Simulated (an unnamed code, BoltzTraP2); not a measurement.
## SnGeTe2 (invented, started as alpha-NaFeO2): band edges, effective masses and transport

Aim: where do the bands of SnGeTe2 (invented, started as alpha-NaFeO2) have their extrema, how heavy are electrons and holes, and what Seebeck coefficient follows?

Calculated with the unnamed code; DFT PBEsol, scalar-relativistic, plane waves, PAW.

## (1) The structure

It takes space group R-3m (No. 166, trigonal). Conventional cell: a = 4.313 Å, b = 4.313 Å, c = 21.131 Å, α = 90.00°, β = 90.00°, γ = 120.00°. Ge has 6 Te at 3.05 Å nearest. Sn has 6 Te at 3.05 Å nearest. Te has 3 Ge at 3.05 Å and 3 Sn at 3.05 Å nearest. Farther neighbours and most contacts between anions are not listed.

Coordinates:

```cif
data_structure
_symmetry_space_group_name_H-M 'P 1'
_symmetry_Int_Tables_number 1
_cell_length_a 7.4709
_cell_length_b 7.4709
_cell_length_c 7.4709
_cell_angle_alpha 33.557
_cell_angle_beta 33.557
_cell_angle_gamma 33.557
_cell_volume 113.49
loop_
_atom_site_label
_atom_site_type_symbol
_atom_site_fract_x
_atom_site_fract_y
_atom_site_fract_z
_atom_site_occupancy
Ge1 Ge 0.00000 0.00000 0.00000 1
Sn2 Sn 0.50000 0.50000 0.50000 1
Te3 Te 0.25000 0.25000 0.25000 1
Te4 Te 0.75000 0.75000 0.75000 1
```

## (2) A first look on a coarse mesh

A cheap first run: it tells metal from semiconductor and sets the mesh and the occupations of what follows.

Contents of input.yaml:

```yaml
crystal:
  lattice:
    - [2.156676, 1.245157, 7.043673]
    - [-2.156676, 1.245157, 7.043673]
    - [0.0, -2.490315, 7.043673]
  atoms:
    - { symbol: Ge, position: [1.0, 0.0, 0.0] }
    - { symbol: Sn, position: [0.5, 0.5, 0.5] }
    - { symbol: Te, position: [0.25, 0.25, 0.25] }
    - { symbol: Te, position: [0.75, 0.75, 0.75] }
kpoints:
  mp_grid: { grid: [6, 6, 6] }
hamiltonian:
  xc: pbesol
scf:
  occupations: { method: gaussian, width: 0.1 }
output:
  forces: true
  stress: true
  eigenvalues: true
```

Run with:

```console
$ dft run input.yaml --threads 2 --pin off --max-ram 5120MiB --backend cpu --events-out ev --progress --plain --runs-dir out
```

Numbers of over 12 decimals in the logs are rounded to 6 here.

What it wrote:

```text
basis.fft_grid_basis auto: the FFT boxes are laid along the combinations [[1, 0, -1], [0, 1, -1], [0, 0, 1]] of the cell's own vectors, 4.313, 4.313 and 7.471 Å long. The dense box has 30×30×50 points. Along the cell's own vectors, as sized, it would have 50×50×50, 2.78 times as many. Of the 12 symmetry operations that the crystal satisfies within crystal.symmetry.tolerance (time reversal apart; of a slab, those that [...]
Engine: dft, aarch64-unknown-linux-gnu
Pseudopotentials: kind: paw
Pseudopotential: Ge, paw, valence charge 14, recommended cutoff 420 eV (normal), Ge.paw
Pseudopotential: Sn, paw, valence charge 14, recommended cutoff 420 eV (normal), Sn.paw
Pseudopotential: Te, paw, valence charge 16, recommended cutoff 420 eV (normal), Te.paw
Functional definition: PBEsol
  exchange = pbesol_x
  correlation = pbesol_c
Crystal: 4 atoms, lattice volume = 113.491 Å³
Basis set: ecut = 420 eV, 2171 PW (Γ), FFT grids on a1−a3, a2−a3, a3, exchange–correlation on 60×60×100 points (8 copies of the dense FFT grid, shifted against one another)
Bands: 36, of which v1, the nominal top of the filled ones, is band 30 counted from 1 (29 counted from 0)
Symmetry: 12 space group operations
Space group: R-3m (ITA 166), of the structure as read, at distance tolerance 4.8e-5 Å
k-points: 32 of 216
Non-local potential: Ge, projectors of the file, l = 0: 2, l = 1: 2, l = 2: 3, l = 3: 1
Non-local potential: Sn, projectors of the file, l = 0: 2, l = 1: 2, l = 2: 2, l = 3: 2
Non-local potential: Te, projectors of the file, l = 0: 2, l = 1: 2, l = 2: 2, l = 3: 2
PAW form: soft (Blöchl's): semilocal exchange-correlation on the pseudo side does not see the compensation charge
PAW frozen core: Ge, regenerated for the run's functional, and the local potential with it (the file was generated under x = pbe(κ = 0.804, μ = 0.219515), c = pbe(β = 0.066725))
PAW frozen core: Sn, regenerated for the run's functional, and the local potential with it (the file was generated under x = pbe(κ = 0.804, μ = 0.219515), c = pbe(β = 0.066725))
PAW frozen core: Te, regenerated for the run's functional, and the local potential with it (the file was generated under x = pbe(κ = 0.804, μ = 0.219515), c = pbe(β = 0.066725))
PAW one-centre angular grid: Ge, 590 points (default); XC on 64 Gauss nodes
PAW one-centre angular grid: Sn, 590 points (default); XC on 64 Gauss nodes
PAW one-centre angular grid: Te, 590 points (default); XC on 64 Gauss nodes
Initial density: superposition of atomic densities (neutral atoms: chi_scale 0, normalization atom), corrected by the library's trained network
Initial wavefunctions: pseudopotential atomic-orbital guess
Functional: x = pbesol(κ = 0.804, μ = 0.123457), c = pbesol(β = 0.046)
SCF iter   1: F=—  HF=-24006.911495 eV  |F-HF|=—  |Δ(HF+E_count)|=         —  Δρ=2.09e-3  dr2=3.51e-3  ethr=1.77e-3  ⟨swp⟩=6.9  Hψ=4820  notcnv=0
preconditioner: auto → Kerker (q_TF=auto, 2.453 Å⁻¹)  [metal: Δε(μ)=0.054 eV  Ē_g=8.291 eV  σ=0.100 eV  W_gap=0.29  n_scr=28 (ndim 8)  ℏωp=15.6 eV  f_vac=0.007  D(μ)=0.44/eV (n_scr^D=0)]
SCF iter   2: F=—  HF=-24006.908101 eV  |F-HF|=—  |Δ(HF+E_count)|=   3.39e-3  Δρ=1.36e-3  dr2=1.62e-3  ethr=5.85e-6  ⟨swp⟩=2.0  Hψ=2368  notcnv=0
SCF iter   3: F=—  HF=-24006.908019 eV  |F-HF|=—  |Δ(HF+E_count)|=   8.19e-5  Δρ=5.07e-4  dr2=3.20e-4  ethr=2.69e-6  ⟨swp⟩=2.0  Hψ=2071  notcnv=0
SCF iter   4: F=—  HF=-24006.907815 eV  |F-HF|=—  |Δ(HF+E_count)|=   2.05e-4  Δρ=2.58e-4  dr2=9.94e-5  ethr=5.33e-7  ⟨swp⟩=2.6  Hψ=2078  notcnv=0
SCF iter   5: F=—  HF=-24006.907839 eV  |F-HF|=—  |Δ(HF+E_count)|=   2.45e-5  Δρ=1.92e-4  dr2=4.08e-5  ethr=1.66e-7  ⟨swp⟩=2.0  Hψ=2072  notcnv=0
SCF iter   6: F=—  HF=-24006.907810 eV  |F-HF|=—  |Δ(HF+E_count)|=   2.93e-5  Δρ=4.26e-5  dr2=4.19e-6  ethr=6.80e-8  ⟨swp⟩=2.0  Hψ=2071  notcnv=0
SCF iter   7: F=—  HF=-24006.907810 eV  |F-HF|=—  |Δ(HF+E_count)|=   3.90e-7  Δρ=1.74e-5  dr2=3.10e-7  ethr=6.98e-9  ⟨swp⟩=2.0  Hψ=2072  notcnv=0
SCF iter   8: F=-24006.907810 eV  HF=-24006.907810 eV  |F-HF|=2.64e-8  |Δ(HF+E_count)|=   2.05e-8  Δρ=4.84e-6  dr2=3.82e-8  ethr=1.67e-10  ⟨swp⟩=8.8  Hψ=5006  notcnv=0
SCF 1 converged in 8 iterations: F = -24006.907810 eV  dr2 = 3.82e-8
  greatest PAW one-centre occupation: 0.998 electrons in one spin orbital (limit 2), on the Ge atom at site 0 (counted from 0), in its partial waves of l = 2
SCF converged after 8 iterations
Free energy (F): -24006.907810 eV
Harris-Foulkes:  -24006.907810 eV  (|F-HF|=2.64e-8)
Internal energy: -24006.905662 eV  (E = F + TS)
E sigma→0 (E₀):  -24006.906736 eV
Entropy (-TS):   -0.002149 eV (-0.537 meV/atom)
Fermi energy:    9.899671 eV
--- Per-component energies (eV) ---
  E_band       = -732.389005
  E_kinetic    = 657.997517
  E_local      = -5592.641544  (includes V_loc(G=0)·N_el)
  E_nonlocal   = -231.498800
  E_hartree    = 3109.410543
  E_xc         = -702.071799
  E_vxc        = -370.943037  (∫ρ·V_xc dr)
  E_paw        = -15205.607037  (= ΣΔE_a)
  E_vpaw       = -1414.131499  (= ΣTr[D̂ρ^β])
  E_aug_tail   = -0.000145  (compensation charges beyond the density's cutoff)
  E_ewald      = -6044.446803
  E_core_change = 1.952406  (= ΣΔE_core)
  E_smearing   = -0.002149  (= −TS)
  E_closure    = -0.000000  (closes the sum)
  Σ components = -24006.907810   (vs F -24006.907810, Δ=0.00e0)
--- Forces (eV/Å), atoms counted from 1 ---
  atom   1  Ge     0.00000000    -0.00000000     0.00000000
  atom   2  Sn    -0.00000000    -0.00000000    -0.00000000
  atom   3  Te     0.00000000    -0.00000002     0.76234843
  atom   4  Te     0.00000000     0.00000002    -0.76234843
  max |Σ_I F_I| component: 1.11e-16 eV/Å
--- Stress (GPa, compression-positive) ---
        0.378998       0.000000      -0.000000
        0.000000       0.378998       0.000000
        0.000000       0.000000       0.260745
  P = ⅓ Tr σ = 0.3396 GPa (3.396 kbar)
--- Band table (eV; the first three rows and the last of 32) ---
  k-point 0: bands = [... 26 lower, 7.7704, 8.1484, 8.1484, 9.8863, 9.9619, 10.0280, 10.0280, 13.1872, ... 2 higher]
  k-point 1: bands = [... 26 lower, 7.5530, 7.5558, 8.2735, 9.0142, 10.8976, 11.1122, 11.3201, 13.0115, ... 2 higher]
  k-point 2: bands = [... 26 lower, 6.9811, 7.0796, 7.4288, 8.0697, 11.5814, 11.9757, 12.5841, 12.8454, ... 2 higher]
  k-point 31: bands = [... 26 lower, 7.8841, 7.8841, 8.6657, 9.1479, 11.1075, 11.1075, 11.4661, 11.6126, ... 2 higher]
```

Wall time 5 s (2 threads of Arm Neoverse V1, shared host); peak memory 0.45 GiB; 9.8 s of CPU time.

The column dr2 measures how far the density is from self-consistency, as an energy; F and HF (Harris–Foulkes) agree once it is small.

This step gave:

| Quantity | Value |
| --- | --- |
| free energy | -24006.9078 eV |
| energy at zero smearing | -24006.9067 eV |
| smearing term TS | 0.002149 eV |
| pressure | 0.3396 GPa |
| energy per atom | -6001.7267 eV |
| volume per atom | 28.37 Å³ |
| VBM k | 0, 0, 0 |
| CBM k | 0, -0.5, -0.5 |
| gap on the ground-state mesh | 0.05639 eV |
| direct gap on the ground-state mesh | 0.07552 eV |

Force by atom:

| atom | x (eV/Å) | y (eV/Å) | z (eV/Å) | size |
| --- | --- | --- | --- | --- |
| Ge1 | 0.000 | 0.000 | 0.000 | 0.000 |
| Sn2 | 0.000 | 0.000 | 0.000 | 0.000 |
| Te3 | 0.000 | 0.000 | 0.762 | 0.762 |
| Te4 | 0.000 | 0.000 | -0.762 | 0.762 |

The cell starts near rest (0.3 GPa), and the mesh shows a gap of 0.06 eV.

## (3) Rough relaxation

The start is far from rest, so a rough relaxation on the coarse mesh comes first.

input.yaml, as its differences from that of step 2:

```diff
@@ -20 +20,6 @@
   eigenvalues: true
+relax:
+  adjacent_minimum: "off"
+  f_tol: 0.05
+  max_steps: 80
+  cell: { stress_tol: 0.5 }
```

What it wrote:

```text
[...]
Crystal: 4 atoms, lattice volume = 113.491 Å³
Basis set: ecut = 420 eV, 2171 PW (Γ), FFT grids on a1−a3, a2−a3, a3, exchange–correlation on 60×60×100 points (8 copies of the dense FFT grid, shifted against one another)
Bands: 36, of which v1, the nominal top of the filled ones, is band 30 counted from 1 (29 counted from 0)
Symmetry: 12 space group operations
[...]
k-points: 32 of 216
[...]
SCF iter   1: F=—  HF=-24006.911495 eV  |F-HF|=—  |Δ(HF+E_count)|=         —  Δρ=2.09e-3  dr2=3.51e-3  ethr=1.77e-3  ⟨swp⟩=6.9  Hψ=4820  notcnv=0
[...]
SCF iter   8: F=-24006.907810 eV  HF=-24006.907810 eV  |F-HF|=2.64e-8  |Δ(HF+E_count)|=   2.05e-8  Δρ=4.84e-6  dr2=3.82e-8  ethr=1.67e-10  ⟨swp⟩=8.8  Hψ=5014  notcnv=0
SCF 1 converged in 8 iterations: F = -24006.907810 eV  dr2 = 3.82e-8
[...]
relax step   1: F+E_penalty+E_count = -24006.90781021 eV  Δ(F+E_penalty+E_count) = +0.000e0 eV  max|allowed force component| = 7.623e-1 eV/Å  Δτ_max = 0.0000 Å  P = +0.340 GPa  Ω = 113.491 Å³  (8 SCF iters, dr2 threshold 1.00e-7 eV, accepted)
Crystal: 4 atoms, lattice volume = 114.409 Å³
Basis set: ecut = 420 eV, 2243 PW (Γ), FFT grids on a1−a3, a2−a3, a3, exchange–correlation on 60×60×100 points (8 copies of the dense FFT grid, shifted against one another)
[...]
iter 1 solved again at ethr=8.91e-5 eV; its pass at ethr=3.10e-3 eV (dr2=5.34e-2 eV) is discarded
[...]
SCF iter   6: F=-24006.985049 eV  HF=-24006.985049 eV  |F-HF|=1.22e-7  |Δ(HF+E_count)|=   4.83e-7  Δρ=1.54e-5  dr2=3.03e-7  ethr=6.67e-10  ⟨swp⟩=7.2  Hψ=5158  notcnv=0
SCF 2 converged in 6 iterations: F = -24006.985049 eV  dr2 = 3.03e-7
relax step   2: F+E_penalty+E_count = -24006.98504901 eV  Δ(F+E_penalty+E_count) = -7.724e-2 eV  max|allowed force component| = 3.593e-1 eV/Å  Δτ_max = 0.1950 Å  P = -0.388 GPa  Ω = 114.409 Å³  energy of the carried Pulay correction = -1.771e-4 eV  (6 SCF iters, dr2 threshold 4.00e-7 eV, accepted)
Crystal: 4 atoms, lattice volume = 113.801 Å³
Basis set: ecut = 420 eV, 2219 PW (Γ), FFT grids on a1−a3, a2−a3, a3, exchange–correlation on 60×60×100 points (8 copies of the dense FFT grid, shifted against one another)
[...]
SCF iter   5: F=-24007.009158 eV  HF=-24007.009158 eV  |F-HF|=3.17e-9  |Δ(HF+E_count)|=   2.21e-7  Δρ=1.48e-5  dr2=2.49e-7  ethr=6.67e-10  ⟨swp⟩=7.2  Hψ=5186  notcnv=0
SCF 3 converged in 5 iterations: F = -24007.009158 eV  dr2 = 2.49e-7
relax step   3: F+E_penalty+E_count = -24007.00915763 eV  Δ(F+E_penalty+E_count) = -2.411e-2 eV  max|allowed force component| = 1.139e-3 eV/Å  Δτ_max = 0.0620 Å  P = -0.164 GPa  Ω = 113.801 Å³  energy of the carried Pulay correction = -6.008e-5 eV  (5 SCF iters, dr2 threshold 4.00e-7 eV, accepted)
Basis set: ecut = 420 eV, 2219 PW (Γ), FFT grids on a1−a3, a2−a3, a3, exchange–correlation on 60×60×108 points (8 copies of the dense FFT grid, shifted against one another)
[...]
SCF iter   5: F=-24007.009211 eV  HF=-24007.009211 eV  |F-HF|=8.84e-10  |Δ(HF+E_count)|=   3.49e-8  Δρ=6.57e-7  dr2=2.69e-10  ethr=6.67e-12  ⟨swp⟩=4.0  Hψ=3513  notcnv=0
SCF 4 converged in 5 iterations: F = -24007.009211 eV  dr2 = 2.69e-10
relax step   4: F+E_penalty+E_count = -24007.00921108 eV  Δ(F+E_penalty+E_count) = -5.345e-5 eV  max|allowed force component| = 1.209e-3 eV/Å  Δτ_max = 0.0000 Å  P = -0.165 GPa  Ω = 113.801 Å³  stress off target by 2.03e-1 GPa  SCF on the basis re-selected at this cell (its energy is not comparable with the rows above)  (5 SCF iters)
basis re-selected at this cell: Δ(F+E_penalty+E_count) = -5.345e-5 eV, ΔP = -0.002 GPa vs the last step (what re-selecting the basis moved, of the pressure what is left beyond the Pulay correction that the steps carried, after the strain that the cell walked since its last selection, with what the two solves' SCF thresholds leave and, on support functions, any second-order correction that the steps lacked; it is no measure of the basis error at this ecutwfc). The dense FFT grid was sized anew with the basis: this SCF ran on 30×30×54 points, the steps before it on 30×30×50, so part of this shift can come from that change (see relax.cell in the input reference). [rest of the remark cut]
SCF converged after 5 iterations
Free energy (F): -24007.009211 eV
[...]
Internal energy: -24007.008076 eV  (E = F + TS)
E sigma→0 (E₀):  -24007.008643 eV
Entropy (-TS):   -0.001135 eV (-0.284 meV/atom)
Fermi energy:    9.808488 eV
[...]
--- Forces (eV/Å), atoms counted from 1 ---
  atom   1  Ge     0.00000000     0.00000000    -0.00000000
  atom   2  Sn    -0.00000000     0.00000000     0.00000000
  atom   3  Te     0.00000000     0.00000000    -0.00120909
  atom   4  Te     0.00000000    -0.00000000     0.00120909
  max |Σ_I F_I| component: 2.76e-30 eV/Å
--- Stress (GPa, compression-positive) ---
       -0.203029       0.000000       0.000000
        0.000000      -0.203029      -0.000000
        0.000000      -0.000000      -0.089744
  P = ⅓ Tr σ = -0.1653 GPa (-1.653 kbar)
--- Band table (eV; the first three rows and the last of 32) ---
  k-point 0: bands = [... 26 lower, 7.7556, 8.1075, 8.1075, 9.7565, 9.9039, 10.0634, 10.0634, 13.2297, ... 2 higher]
  k-point 1: bands = [... 26 lower, 7.5556, 7.7019, 8.3204, 8.8705, 10.9038, 11.1343, 11.2225, 12.8825, ... 2 higher]
  k-point 2: bands = [... 26 lower, 7.0331, 7.1656, 7.4926, 7.9854, 11.5154, 12.0644, 12.4821, 12.7123, ... 2 higher]
  k-point 31: bands = [... 26 lower, 7.8975, 7.8975, 8.3441, 9.3419, 11.1596, 11.1596, 11.3957, 11.5851, ... 2 higher]
--- Relaxed structure (3 steps of the walk, 3 accepted, 1 SCFs on fresh bases) ---
  F+E_penalty+E_count = -24007.00921108 eV   max|allowed force component| = 1.209e-3 eV/Å   (the final SCF, on the basis selected at the relaxed cell)
  cell:  # Å, volume = 113.8012 Å³
    - [2.156612, 1.245121, 7.063370]
    - [-2.156612, 1.245121, 7.063370]
    - [0, -2.490242, 7.063370]
  atoms:
    - { symbol: Ge, position: [1.0, 5.551115123125783e-17, -5.551115123125783e-17] }
    - { symbol: Sn, position: [0.5, 0.5, 0.500000] }
    - { symbol: Te, position: [0.256295, 0.256295, 0.256295] }
    - { symbol: Te, position: [0.743705, 0.743705, 0.743705] }
```

Elapsed: 20 s, on 2 threads; peak memory 0.47 GiB; 39 s of CPU time.

Step by step:

| step | energy less that of the first step (eV) | largest force component (eV/Å) | pressure (GPa) | volume (Å³) |
| --- | --- | --- | --- | --- |
| 1 | 0.0000 | 0.7623 | 0.34 | 113.49 |
| 2 | -0.0772 | 0.3593 | -0.39 | 114.41 |
| 3 | -0.1013 | 0.0011 | -0.16 | 113.80 |
| 4* | -0.1014 | 0.0012 | -0.17 | 113.80 |

Relaxation steps marked * repeat the geometry before them on a plane-wave basis chosen anew for their cell, so energy and pressure can jump there.

The run keeps the 12 symmetry operations that it works with, so distortions that break them were not tested.

| conventional cell, symmetrised | before | after | change |
| --- | --- | --- | --- |
| a (Å) | 4.313 | 4.313 | -0.0 % |
| b (Å) | 4.313 | 4.313 | -0.0 % |
| c (Å) | 21.131 | 21.190 | +0.3 % |
| volume (Å³/atom) | 28.37 | 28.45 | +0.3 % |

The atoms that moved most (Å, as changes of fractional coordinates times the final cell):

| atom | dx | dy | dz | length |
| --- | --- | --- | --- | --- |
| Te4 | 0.000 | 0.000 | -0.133 | 0.133 |
| Te3 | 0.000 | 0.000 | 0.133 | 0.133 |

This step gave:

* free energy: -24007.0092 eV
* energy at zero smearing: -24007.0086 eV
* smearing term TS: 0.001135 eV
* pressure: -0.1653 GPa
* energy per atom: -6001.7522 eV
* volume per atom: 28.45 Å³
* gap on the ground-state mesh: 0.1253 eV
* direct gap on the ground-state mesh: 0.1474 eV

The relaxation ends with a largest force component of 0.0012 eV/Å and a pressure of -0.17 GPa.

## (4) Relaxing the structure

Gaps and masses hang on the geometry, which is therefore relaxed at this level first.

Contents of input.yaml:

```yaml
crystal:
  lattice:
    - [2.1566123883, 1.2451205758, 7.0633702303]
    - [-2.1566123883, 1.2451205758, 7.0633702303]
    - [0.0, -2.490241653, 7.0633701419]
  atoms:
    - { symbol: Ge, position: [1.0, 0.0, 0.0] }
    - { symbol: Sn, position: [0.5, 0.5, 0.5] }
    - { symbol: Te, position: [0.2562947851, 0.2562947851, 0.2562947851] }
    - { symbol: Te, position: [0.7437052149, 0.7437052149, 0.7437052149] }
kpoints:
  mp_grid: { grid: [9, 9, 9] }
hamiltonian:
  xc: pbesol
scf:
  occupations: { method: gaussian, width: 0.01 }
output:
  forces: true
  stress: true
  eigenvalues: true
relax:
  adjacent_minimum: "off"
  f_tol: 0.005
  max_steps: 80
  cell: { stress_tol: 0.05 }
```

What it wrote:

```text
[...]
Crystal: 4 atoms, lattice volume = 113.801 Å³
Basis set: ecut = 420 eV, 2219 PW (Γ), FFT grids on a1−a3, a2−a3, a3, exchange–correlation on 60×60×108 points (8 copies of the dense FFT grid, shifted against one another)
Bands: 36, of which v1, the nominal top of the filled ones, is band 30 counted from 1 (29 counted from 0)
Symmetry: 12 space group operations
[...]
cell:  # Å, volume = 113.2642 Å³
    - [2.151961, 1.242435, 7.060468]
    - [-2.151961, 1.242435, 7.060468]
    - [0, -2.484870, 7.060468]
  atoms:
    - { symbol: Ge, position: [1.0, -5.551115123125783e-17, -1.1102230246251565e-16] }
    - { symbol: Sn, position: [0.500000, 0.500000, 0.500000] }
    - { symbol: Te, position: [0.256177, 0.256177, 0.256177] }
    - { symbol: Te, position: [0.743823, 0.743823, 0.743823] }
[key lines of the parts left out:]
SCF converged after 5 iterations
Free energy (F): -24007.013467 eV
Fermi energy:    9.919130 eV
P = ⅓ Tr σ = 0.0017 GPa (0.017 kbar)
```

The job ended after 45 s (2 threads; peak memory 0.6 GiB; 89 s of CPU time).

Step by step:

| step | energy less that of the first step (eV) | largest force component (eV/Å) | pressure (GPa) | volume (Å³) |
| --- | --- | --- | --- | --- |
| 1 | 0.0000 | 0.0166 | -0.24 | 113.80 |
| 2 | -0.0005 | 0.0166 | 0.12 | 113.01 |
| 3 | -0.0006 | 0.0010 | 0.00 | 113.26 |
| 4* | -0.0005 | 0.0010 | 0.00 | 113.26 |

Relaxation steps marked * repeat the geometry before them on a plane-wave basis chosen anew for their cell, so energy and pressure can jump there.

The run keeps the 12 symmetry operations that it works with, so distortions that break them were not tested.

| conventional cell, symmetrised | before | after | change |
| --- | --- | --- | --- |
| a (Å) | 4.313 | 4.304 | -0.2 % |
| b (Å) | 4.313 | 4.304 | -0.2 % |
| c (Å) | 21.190 | 21.181 | -0.0 % |
| volume (Å³/atom) | 28.45 | 28.32 | -0.5 % |

Numbers from this step:

```yaml
free_energy: -24007.0135 eV
pressure: 0.001721 GPa
energy_per_atom: -6001.7534 eV
volume_per_atom: 28.32 Å³
cbm_k: 0, 0, 0
gap_on_the_ground_state_mesh: 0.1320 eV
direct_gap_on_the_ground_state_mesh: 0.1320 eV
```

The cell shrank by 0.5 % in volume.

(Continued in part 2 of 3.)

[Launcher and loader lines and one remark on files are left out of these logs.]

[Logs are printed without paths, hosts, clocks, repeated set-up lines and the standing remarks that a program may print on its own settings, such as how far it seeks lower states.]

[Hosts, paths, dates, database ids (printed as entryN), source tags and the programs' standing remarks are cut or masked in the printed files.]
